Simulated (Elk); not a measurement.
**Collinear magnetic orders of MnRh with Elk**

Wanted: the moments of MnRh and the energy of each order that was tried.

Main program and level: Elk 11.2.3 (patched build); PBEsol; all-electron APW+lo, Dirac cores, scalar-relativistic bands.

**1. The structure**

It takes space group Pm-3m (No. 221, cubic). The conventional cell has a = 3.044 Å, b = 3.044 Å, c = 3.044 Å, α = 90.00°, β = 90.00°, γ = 90.00°. Nearest to Mn lie 8 Rh at 2.64 Å. Nearest to Rh lie 8 Mn at 2.64 Å. Farther neighbours are not listed.

Structure file:

```cif
data_structure
_symmetry_space_group_name_H-M 'P 1'
_symmetry_Int_Tables_number 1
_cell_length_a 3.0440
_cell_length_b 3.0440
_cell_length_c 3.0440
_cell_angle_alpha 90.000
_cell_angle_beta 90.000
_cell_angle_gamma 90.000
_cell_volume 28.21
loop_
_atom_site_label
_atom_site_type_symbol
_atom_site_fract_x
_atom_site_fract_y
_atom_site_fract_z
_atom_site_occupancy
Mn1 Mn 0.00000 0.00000 0.00000 1
Rh2 Rh 0.50000 0.50000 0.50000 1
```

**2. Start 1: ferro +**

The parallel start comes first: it fits the smallest cell, keeps the most symmetry and shows whether parallel moments form.

The last three numbers of an atom's line are a seed field in its sphere. It points against the wanted moment and shrinks by the factor reducebf each loop.

Contents of elk.in:

```
tasks
  0
  33
  73

xctype
  22

rgkmax
  7.0

nempty
  12

swidth
  0.002

reducebf
  0.5

epsengy
  1e-05

maxscl
  100

lmaxi
  2

spinpol
  .true.

sppath
  './'

avec
  5.75232632336 0.00000000000 0.00000000000
  0.00000000000 5.75232632336 0.00000000000
  0.00000000000 0.00000000000 5.75232632336

atoms
  2
  'Mn.in'
  1
  0.0000000000 0.0000000000 0.0000000000   0.000000 0.000000 -0.175000
  'Rh.in'
  1
  0.5000000000 0.5000000000 0.5000000000   0.000000 0.000000 0.000000

ngridk
  8 8 8

plot3d
  0 0 0
  1 0 0
  0 1 0
  0 0 1
  16 16 16
```

On the command line:

```bash
$ OMP_NUM_THREADS=2 elk
```

Numbers of over 12 decimals in the logs are rounded to 6 here.

The program printed:

```text
┌─────────────────────────┐
│ Elk code version 11.2.3 │
└─────────────────────────┘

All units are atomic (Hartree, Bohr, etc.)

┌─────────────────────────────────────────────────┐
│ Ground-state run starting from atomic densities │
└─────────────────────────────────────────────────┘

Lattice vectors :
   5.752326323       0.000000000       0.000000000
   0.000000000       5.752326323       0.000000000
   0.000000000       0.000000000       5.752326323

Reciprocal lattice vectors :
   1.092285965       0.000000000       0.000000000
   0.000000000       1.092285965       0.000000000
   0.000000000       0.000000000       1.092285965

Unit cell volume      :    190.3402106
Brillouin zone volume :    1.303193964

Muffin-tin inner radius fraction :   0.1000000000E-01

Nuclei treated as point charges

Species : 1 (Mn)
 parameters loaded from : Mn.in
 name : manganese
 nuclear charge    :   -25.00000000
 electronic charge :    25.00000000
 atomic mass :    100145.9370
 muffin-tin radius :    2.367197149
 number of radial points in muffin-tin :    993
 inner part over the whole radius :   0.9994265834E-02
 number on inner part of muffin-tin    :    700
 approximate nuclear radius :   0.7074591925E-04
 number of mesh points to nuclear radius :    330
 atomic positions (lattice), magnetic fields (Cartesian) :
  1 :   0.00000000  0.00000000  0.00000000    0.00000000  0.00000000 -0.17500000

Species : 2 (Rh)
 parameters loaded from : Rh.in
 name : rhodium
 nuclear charge    :   -45.00000000
 electronic charge :    45.00000000
 atomic mass :    187585.2511
 muffin-tin radius :    2.564463578
 number of radial points in muffin-tin :   1193
 inner part over the whole radius :   0.9971196642E-02
 number on inner part of muffin-tin    :    849
 approximate nuclear radius :   0.8524867730E-04
 number of mesh points to nuclear radius :    423
 atomic positions (lattice), magnetic fields (Cartesian) :
  1 :   0.50000000  0.50000000  0.50000000    0.00000000  0.00000000  0.00000000

Total number of atoms per unit cell :    2
Total muffin-tin volume :    126.2082717
 ratio of muffin-tin to unit cell volume :   0.6630667861

Spin treatment :
 spin-polarised
 global magnetic field (Cartesian) :    0.000000000       0.000000000       0.000000000
 collinear magnetisation in z-direction

Number of Bravais lattice symmetries :   48
Number of crystal symmetries         :   48
Crystal has inversion symmetry
Real symmetric eigensolver will be used

k-point grid :      8     8     8
k-point offset :    0.000000000       0.000000000       0.000000000
k-point set is reduced with full crystal symmetry group
Total number of k-points :       35

Muffin-tin radius times maximum |G+k| :    7.000000000
 using average radius
Maximum |G+k| for APW functions       :    2.838800310
Maximum (1/2)|G+k|²                   :    4.029393600
Maximum |G| for potential and density :    12.00000000
Constant for pseudocharge density :    8
 order of it for each species :   15  15
 order of it for pair densities of each species (exact exchange by exxq0 0: 15) :    9  11
Radial integration step length :    1

G-vector grid sizes :     24    24    24
Number of G-vectors :     5497

Maximum angular momentum used for
 APW functions            :    8
 outer part of muffin-tin :    6
 inner part of muffin-tin :    2

Total nuclear charge    :   -70.00000000
Total core charge       :    38.00000000
Total valence charge    :    32.00000000
Total excess charge     :    0.000000000
Total electronic charge :    70.00000000

Effective Wigner radius, rₛ :   0.8658605748

Number of empty states         :     24
Total number of valence states :     82
Total number of core states    :     38

Third-order local-orbitals added for an l without core states : T
Total number of local-orbitals :     41

Exchange-correlation functional :     22     0     0
 PBEsol, Phys. Rev. Lett. 100, 136406 (2008)
 gradient requirement :    1
 generalised gradient approximation (GGA)

Smearing type :    3
 Fermi-Dirac
Smearing width :   0.2000000000E-02
Effective electronic temperature (K) :    631.5500496

Mixing type :    3
 Broyden mixing, J. Phys. A: Math. Gen. 17, L317 (1984)

Kohn-Sham potential initialised from atomic data

┌──────────────────────────────┐
│ Self-consistent loop started │
└──────────────────────────────┘

┌─────────────────┐
│ Loop number : 1 │
└─────────────────┘

Energies :
 Fermi                       :     0.209902
 sum of occupied eigenvalues :     -3533.1274513455
 electron kinetic            :      6148.0813853720
 core electron kinetic       :      5886.2994579720
 Coulomb                     :     -11900.919254839
 Coulomb potential           :     -9448.4403446658
 nuclear-nuclear             :     -810.38467976315
 electron-nuclear            :     -12760.066507939
 Hartree                     :      1669.5319328635
 Madelung                    :     -7176.6990825057
 xc potential                :     -232.65035151709
 xc effective B-field        :    -0.118628
 external B-field            :      0.000000
 exchange                    :     -183.23674279786
 correlation                 :     -4.007780
 electron entropic           :    -0.10688184668281E-02
 total energy                :     -5940.0834607453
 (external B-field energy excluded from total)

Density of states at Fermi energy :    81.48664320
 (states/Hartree/unit cell)

Estimated indirect band gap :   0.2771273723E-03
 from k-point 7 to k-point 13
Estimated direct band gap   :   0.3671458143E-02
 at k-point 17

Charges :
 core                        :    38.00000000
 valence                     :    32.00000000
 interstitial                :    2.516089291
 muffin-tins (core leakage)
  species : 1 (Mn)
   atom 1                    :    24.84847529     ( -0.2238839762E-06)
  species : 2 (Rh)
   atom 1                    :    42.63543542     ( -0.3136870070E-06)
 total in muffin-tins        :    67.48391071
 total calculated charge     :    69.99975755
 total charge                :    70.00000000
 error                       :   0.2424518560E-03

Moments :
 interstitial                :   0.2315387981E-01
 muffin-tins
  species : 1 (Mn)
   atom 1                    :    2.483903893
  species : 2 (Rh)
   atom 1                    :   0.2681765088
 total in muffin-tins        :    2.752080402
 total moment                :    2.775234282

┌─────────────────┐
│ Loop number : 2 │
└─────────────────┘

Energies :
 Fermi                       :     0.212072
 sum of occupied eigenvalues :     -3533.2402045426
 electron kinetic            :      6147.9537495044
 core electron kinetic       :      5885.7844471088
 Coulomb                     :     -11901.367203405
 Coulomb potential           :     -9447.8298835520
 nuclear-nuclear             :     -810.38467976315
 electron-nuclear            :     -12761.626664143
 Hartree                     :      1670.6441405018
 Madelung                    :     -7177.4522616286
 xc potential                :     -233.24060399072
 xc effective B-field        :    -0.126702
 external B-field            :      0.000000
 exchange                    :     -183.23610029596
 correlation                 :     -4.007150
 electron entropic           :    -0.11543901433097E-02
 total energy                :     -5940.6578582478
 (external B-field energy excluded from total)

Density of states at Fermi energy :    86.31492096
 (states/Hartree/unit cell)

Estimated indirect band gap :   0.7996103362E-03
 from k-point 12 to k-point 18
Estimated direct band gap   :   0.5074362086E-02
 at k-point 7

Charges :
 core                        :    38.00000000
 valence                     :    32.00000000
 interstitial                :    2.508060567
 muffin-tins (core leakage)
  species : 1 (Mn)
   atom 1                    :    24.69773920     ( -0.2238839034E-06)
  species : 2 (Rh)
   atom 1                    :    42.79420023     ( -0.3137780382E-06)
 total in muffin-tins        :    67.49193943
 total calculated charge     :    69.99975664
 total charge                :    70.00000000
 error                       :   0.2433575321E-03

Moments :
 interstitial                :   0.2887871659E-01
 muffin-tins
  species : 1 (Mn)
   atom 1                    :    2.574005428
  species : 2 (Rh)
   atom 1                    :   0.2780132721
 total in muffin-tins        :    2.852018700
 total moment                :    2.880897417

RMS change in Kohn-Sham potential (target) :    3.896022142     (  0.1000000000E-05)
Absolute change in total energy (target)   :   0.5743975025     (  0.1000000000E-04)

[... loops 3 to 18 left out ...]

┌──────────────────┐
│ Loop number : 19 │
└──────────────────┘

Energies :
 Fermi                       :     0.312019
 sum of occupied eigenvalues :     -3527.9734527885
 electron kinetic            :      6156.6086695037
 core electron kinetic       :      5886.5411624038
 Coulomb                     :     -11909.286238003
 Coulomb potential           :     -9438.0625979075
 nuclear-nuclear             :     -810.38467976315
 electron-nuclear            :     -12787.888584124
 Hartree                     :      1688.9870258845
 Madelung                    :     -7190.2549390491
 xc potential                :     -246.28195683061
 xc effective B-field        :    -0.237567
 external B-field            :      0.000000
 exchange                    :     -183.77494411738
 correlation                 :     -4.001228
 electron entropic           :    -0.75103419731726E-03
 total energy                :     -5940.4544919653
 (external B-field energy excluded from total)

Density of states at Fermi energy :    60.67748163
 (states/Hartree/unit cell)

Estimated indirect band gap :   0.9340318702E-03
 from k-point 13 to k-point 17
Estimated direct band gap   :   0.3931170862E-02
 at k-point 21

Charges :
 core                        :    38.00000000
 valence                     :    32.00000000
 interstitial                :    2.209457550
 muffin-tins (core leakage)
  species : 1 (Mn)
   atom 1                    :    23.73322264     ( -0.2238841557E-06)
  species : 2 (Rh)
   atom 1                    :    44.05731981     ( -0.3148142973E-06)
 total in muffin-tins        :    67.79054245
 total calculated charge     :    69.99974702
 total charge                :    70.00000000
 error                       :   0.2529800298E-03

Moments :
 interstitial                :   0.7460242982E-01
 muffin-tins
  species : 1 (Mn)
   atom 1                    :    3.492672489
  species : 2 (Rh)
   atom 1                    :   0.5643831058
 total in muffin-tins        :    4.057055595
 total moment                :    4.131658025

RMS change in Kohn-Sham potential (target) :   0.3996395027E-06 (  0.1000000000E-05)
Absolute change in total energy (target)   :   0.5788772796E-05 (  0.1000000000E-04)

Convergence targets achieved

┌──────────────────┐
│ Loop number : 20 │
└──────────────────┘

Energies :
 Fermi                       :     0.312019
 sum of occupied eigenvalues :     -3527.9734485148
 electron kinetic            :      6156.6086702442
 core electron kinetic       :      5886.5411637481
 Coulomb                     :     -11909.286233049
 Coulomb potential           :     -9438.0626000692
 nuclear-nuclear             :     -810.38467976315
 electron-nuclear            :     -12787.888571849
 Hartree                     :      1688.9870185631
 Madelung                    :     -7190.2549330144
 xc potential                :     -246.28195128039
 xc effective B-field        :    -0.237567
 external B-field            :      0.000000
 exchange                    :     -183.77494409398
 correlation                 :     -4.001228
 electron entropic           :    -0.75103600276200E-03
 total energy                :     -5940.4544862297
 (external B-field energy excluded from total)

Density of states at Fermi energy :    60.67762104
 (states/Hartree/unit cell)

Estimated indirect band gap :   0.9340367881E-03
 from k-point 13 to k-point 17
Estimated direct band gap   :   0.3931134620E-02
 at k-point 21

Charges :
 core                        :    38.00000000
 valence                     :    32.00000000
 interstitial                :    2.209457604
 muffin-tins (core leakage)
  species : 1 (Mn)
   atom 1                    :    23.73322314     ( -0.2238843422E-06)
  species : 2 (Rh)
   atom 1                    :    44.05731926     ( -0.3148132919E-06)
 total in muffin-tins        :    67.79054240
 total calculated charge     :    69.99974702
 total charge                :    70.00000000
 error                       :   0.2529800638E-03

Moments :
 interstitial                :   0.7460356501E-01
 muffin-tins
  species : 1 (Mn)
   atom 1                    :    3.492675198
  species : 2 (Rh)
   atom 1                    :   0.5643798569
 total in muffin-tins        :    4.057055055
 total moment                :    4.131658620

┌──────────────────────────────┐
│ Self-consistent loop stopped │
└──────────────────────────────┘

Wrote STATE.OUT
```

The job ended after 66 s (2 threads of Arm Neoverse V2, shared host; peak memory 0.15 GiB; 2.2 min of CPU time).

Read from the output:

```yaml
density_of_states_at_the_fermi_level: 2.230 states/eV/cell
moment_between_the_spheres: 0.07460 μB
magnetization: 4.132 μB
final_state: ferromagnetic
largest_moment: 3.493 μB
```

After 20 cycles the largest moment stands at 3.49 μB.

(Continued in part 2 of 3.)

[Logs and program files are shortened in this print: banners, set-up blocks, solver, clock and traceback lines can be left out without a mark of their own.]

[Logs are printed without paths, hosts, clocks, repeated set-up lines and the standing remarks that a program may print on its own settings, such as how far it seeks lower states.]

[Hosts, paths, dates, database ids (printed as entryN), source tags and the programs' standing remarks are cut or masked in the printed files.]

[Where a cell is said to come from a database of computed structures, the database is the Materials Project.]
